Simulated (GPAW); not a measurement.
# Screening of a field by honeycomb AsSb monolayer, part 2 of 2

How does honeycomb AsSb monolayer screen a perpendicular field?

GPAW 26.7.0; GPAW, PAW setups; layer in a repeated cell with vacuum, relaxation of atoms and in-plane cell (the session's first sound run).

So far. Step 5 (Field on): The dipole is now -0.0544 e Å, against -0.024 in the run without a field.

## 8. In a field

Level of this step: GPAW, PAW setups; slab in vacuum (GPAW).

run.py reads:

```python
import json
import numpy as np
from ase import Atoms
from gpaw import GPAW, PW
from gpaw.external import ConstantElectricField

slab = Atoms(
    ['Sb', 'As'],
    positions=[
        [1.92917, 1.11381, 9.00000],
        [-0.00000, 2.22761, 10.51210]],
    cell=[[3.85833, -0.0, 0.0], [-1.92917, 3.34142, 0.0], [0.0, 0.0, 19.5121]],
    pbc=[True, True, False])

slab.calc = GPAW(mode=PW(400), xc='PBE', kpts={'size': (9, 9, 1), 'gamma': True},
                 occupations={'name': 'fermi-dirac', 'width': 0.05}, nbands='160%',
                 convergence={'density': 1e-05}, maxiter=200,
                 poissonsolver={'dipolelayer': 'xy'},
                 external=ConstantElectricField(0.1, [0, 0, 1]),
                 symmetry={'tolerance': 1e-3}, txt='slab.txt')
result = {}
energy = slab.get_potential_energy()
fermi = slab.calc.get_fermi_level()
v = slab.calc.get_electrostatic_potential().mean((0, 1)) - fermi
n = slab.calc.get_pseudo_density().mean((0, 1))
L = slab.cell[2, 2]
z = np.arange(len(v)) * L / len(v)
low, high = slab.positions[:, 2].min(), slab.positions[:, 2].max()
below, above = np.interp([low - 6.8, high + 6.8], z, v)
slopes = [np.interp(x, z, np.gradient(v, z)) for x in (low - 6.8, high + 6.8)]
eps = np.array([[slab.calc.get_eigenvalues(k, s) for k in range(len(slab.calc.get_ibz_k_points()))]
                for s in range(slab.calc.get_number_of_spins())]) - fermi
top, bottom = eps[eps < 0].max(), eps[eps > 0].min()
dipole = slab.get_dipole_moment()[2]
print(f'energy {energy:.4f} eV, Fermi level {fermi:.4f} eV, dipole {dipole:.5f} e A')
print(f'potential 6.8 A off the faces, from the Fermi level: lower {below:.4f} eV, upper {above:.4f} eV')
print(f'slope of the potential there: lower {slopes[0]:.5f}, upper {slopes[1]:.5f} eV/A')
print(f'nearest levels on the mesh: {top:.4f} and {bottom:.4f} eV')
print('magnetic moment', round(slab.get_magnetic_moment(), 3))
result.update(energy=energy, fermi=fermi, dipole=dipole, below=below, above=above, slopes=slopes, edges=[top, bottom],
              z=z.tolist(), v=v.tolist(), n=n.tolist(), positions=slab.positions.tolist(),
              forces=slab.get_forces(apply_constraint=False).tolist(), moments=slab.get_magnetic_moments().tolist())
json.dump(result, open('result.json', 'w'))
```

Started as:

```console
$ OMP_NUM_THREADS=1 OPENBLAS_NUM_THREADS=1 python run.py
```

What it wrote:

```text
energy -8.8589 eV, Fermi level -2.1439 eV, dipole 0.00633 e A
potential 6.8 A off the faces, from the Fermi level: lower 4.4976 eV, upper 4.4088 eV
slope of the potential there: lower -0.00005, upper 0.00003 eV/A
nearest levels on the mesh: -0.7171 and 0.7723 eV
magnetic moment 0.0
```

The job ended after 42 s (1 thread of Arm Neoverse V2, shared host; peak memory 0.25 GiB).

Table of electrostatic potential energy of an electron (without an applied field's), less the Fermi level, planar mean by z:

z (Å), electrostatic potential energy of an electron (without an applied field's), less the Fermi level, planar mean (eV) and a bar from the least value:
```
      0.0        4.5 ##############################
      0.5        4.5 ##############################
      1.0        4.5 ##############################
      1.5        4.5 ##############################
      2.0        4.5 ##############################
      2.5        4.5 ##############################
      3.0        4.5 ##############################
      3.5        4.5 ##############################
      4.0        4.5 ##############################
      4.5        4.5 ##############################
      5.0        4.5 ##############################
      5.5        4.5 ##############################
      6.0        4.5 ##############################
      6.5        4.4 ##############################
      7.0        4.2 ##############################
      7.5        3.5 #############################
      8.0        0.8 #########################
      8.5       -7.2 #############
      9.0      -16.3 
      9.5       -8.9 ###########
     10.0       -6.8 ##############
     10.5      -12.1 ######
     11.0       -4.1 ##################
     11.5        2.1 ###########################
     12.0        3.8 #############################
     12.5        4.3 ##############################
     13.0        4.4 ##############################
     13.5        4.4 ##############################
     14.0        4.4 ##############################
     14.5        4.4 ##############################
     15.0        4.4 ##############################
     15.5        4.4 ##############################
     16.0        4.4 ##############################
     16.5        4.4 ##############################
     17.0        4.4 ##############################
     17.5        4.4 ##############################
     18.0        4.4 ##############################
     18.5        4.4 ##############################
     19.0        4.4 ##############################
```

The dipole is now 0.00633 e Å, against -0.024 in the run without a field.

## 9. In a field

run.py, as its differences from that of step 8:

```diff
@@ -18,3 +18,3 @@
                  poissonsolver={'dipolelayer': 'xy'},
-                 external=ConstantElectricField(0.1, [0, 0, 1]),
+                 external=ConstantElectricField(0.2, [0, 0, 1]),
                  symmetry={'tolerance': 1e-3}, txt='slab.txt')
```

What it wrote:

```text
energy -8.8610 eV, Fermi level -2.1553 eV, dipole 0.03678 e A
potential 6.8 A off the faces, from the Fermi level: lower 4.7263 eV, upper 4.2101 eV
slope of the potential there: lower -0.00005, upper 0.00003 eV/A
nearest levels on the mesh: -0.7169 and 0.7725 eV
magnetic moment 0.0
```

Wall time 42 s (1 thread); peak memory 0.26 GiB.

The dipole is now 0.0368 e Å, against -0.024 in the run without a field.

## 10. In a field

run.py, as its differences from that of step 9:

```diff
@@ -18,3 +18,3 @@
                  poissonsolver={'dipolelayer': 'xy'},
-                 external=ConstantElectricField(0.2, [0, 0, 1]),
+                 external=ConstantElectricField(0.3, [0, 0, 1]),
                  symmetry={'tolerance': 1e-3}, txt='slab.txt')
```

What it wrote:

```text
energy -8.8662 eV, Fermi level -2.1682 eV, dipole 0.06732 e A
potential 6.8 A off the faces, from the Fermi level: lower 4.9578 eV, upper 4.0129 eV
slope of the potential there: lower -0.00006, upper 0.00003 eV/A
nearest levels on the mesh: -0.7169 and 0.7723 eV
magnetic moment 0.0
```

Elapsed: 42 s, on 1 thread; peak memory 0.25 GiB.

Electrostatic potential energy of an electron (without an applied field's), less the Fermi level, planar mean against z:

z (Å), electrostatic potential energy of an electron (without an applied field's), less the Fermi level, planar mean (eV) and a bar from the least value:
```
        0        4.5 #############################
        1        5.0 ##############################
        2        5.0 ##############################
        3        5.0 ##############################
        4        5.0 ##############################
        5        5.0 ##############################
        6        4.9 ##############################
        7        4.6 ##############################
        8        1.2 #########################
        9      -16.1 
       10       -6.8 #############
       11       -4.3 #################
       12        3.5 ############################
       13        4.0 #############################
       14        4.0 #############################
       15        4.0 #############################
       16        4.0 #############################
       17        4.0 #############################
       18        4.0 #############################
       19        4.0 #############################
```

The dipole is now 0.0673 e Å, against -0.024 in the run without a field.

## 11. The series

The members are put on one axis.

This step: induced dipole against applied field (GPAW 26.7.0).

Table of dipole along the normal by field:

| field (V/Å) | dipole along the normal (e·Å) |
| --- | --- |
| -0.200 | -0.0848 |
| -0.100 | -0.0544 |
| -0.050 | -0.0392 |
| 0.000 | -0.0242 |
| 0.050 | -0.00887 |
| 0.100 | 0.00633 |
| 0.200 | 0.0368 |
| 0.300 | 0.0673 |

## 12. A changed run

One more run, with changed settings.

This step: GPAW, PAW setups; slab in vacuum (GPAW 26.7.0).

run.py, as its differences from that of step 10:

```diff
@@ -4,3 +4,2 @@
 from gpaw import GPAW, PW
-from gpaw.external import ConstantElectricField
 
@@ -15,6 +14,5 @@
 slab.calc = GPAW(mode=PW(400), xc='PBE', kpts={'size': (9, 9, 1), 'gamma': True},
-                 occupations={'name': 'fermi-dirac', 'width': 0.05}, nbands='160%',
-                 convergence={'density': 1e-05}, maxiter=200,
+                 occupations={'name': 'fermi-dirac', 'width': 2.0}, nbands='160%',
+                 convergence={'density': 1e-05}, maxiter=75,
                  poissonsolver={'dipolelayer': 'xy'},
-                 external=ConstantElectricField(0.3, [0, 0, 1]),
                  symmetry={'tolerance': 1e-3}, txt='slab.txt')
```

What it wrote:

```text
energy -8.5821 eV, Fermi level -3.9941 eV, dipole -0.00079 e A
potential 6.8 A off the faces, from the Fermi level: lower 7.1470 eV, upper 7.1601 eV
slope of the potential there: lower -0.07035, upper 0.06409 eV/A
nearest levels on the mesh: -0.6562 and 1.0266 eV
magnetic moment 0.0
```

It took 18 s on 1 thread; peak memory 0.19 GiB.

The run finished. A setting was moved off its sound value on purpose, so it serves as a test and not as the result.

The fault put into the input: a smearing of electronvolts (width = 2.0).

## 13. Outcome

```yaml
work_function_upper_and_lower_face_fermi_level_placed_in_the_gap_by_the_smearing: 4.609 and 4.271 eV
ionisation_energy_from_the_upper_face_highest_filled_level_on_the_mesh: 5.33 eV
electron_affinity_from_the_upper_face_lowest_empty_kohn_sham_level_on_the_mesh: 3.84 eV
dipole_along_the_normal: -0.0242 e Å
induced_dipole_per_field: 0.304 e Å per V/Å
out_of_plane_polarisability_per_area_alpha_eps_0_a: 4.27 Å
```

**Reading.** The field induces 0.304 e Å per V/Å, a polarisable thickness α/(ε0 A) of 4.27 Å beside 1.51 Å between the outermost nuclei. A perfect conductor would give the distance between its two image planes; a dielectric of thickness t gives t(1 - 1/ε). The two faces differ by 0.34 eV, the step that the slab's dipole makes (e p/(ε0 A) gives 0.34 eV), so the dipole layer is needed. The levels nearest the Fermi level on the mesh lie 1.49 eV apart, so the slab is gapped there: the smearing puts the Fermi level inside the gap, and from either face the ionisation energy is the work function plus 0.72 eV. Both are Kohn-Sham levels on the mesh, and semilocal gaps are too small, so the affinity tends to come out too large and the ionisation energy too small. The induced dipole is linear in the field over this range. With elements this heavy, spin-orbit coupling can move band edges by tenths of an eV. The relaxation of atoms and cell ran in a fully periodic cell without the dipole layer, so the atoms of this polar layer felt a small spurious field. The layer's cell and atoms come from the relaxation; spin-orbit coupling and temperature are left out.

[Logs are printed without paths, hosts, clocks, repeated set-up lines and the standing remarks that a program may print on its own settings, such as how far it seeks lower states.]

[Hosts, paths, dates, database ids (printed as entryN), source tags and the programs' standing remarks are cut or masked in the printed files.]
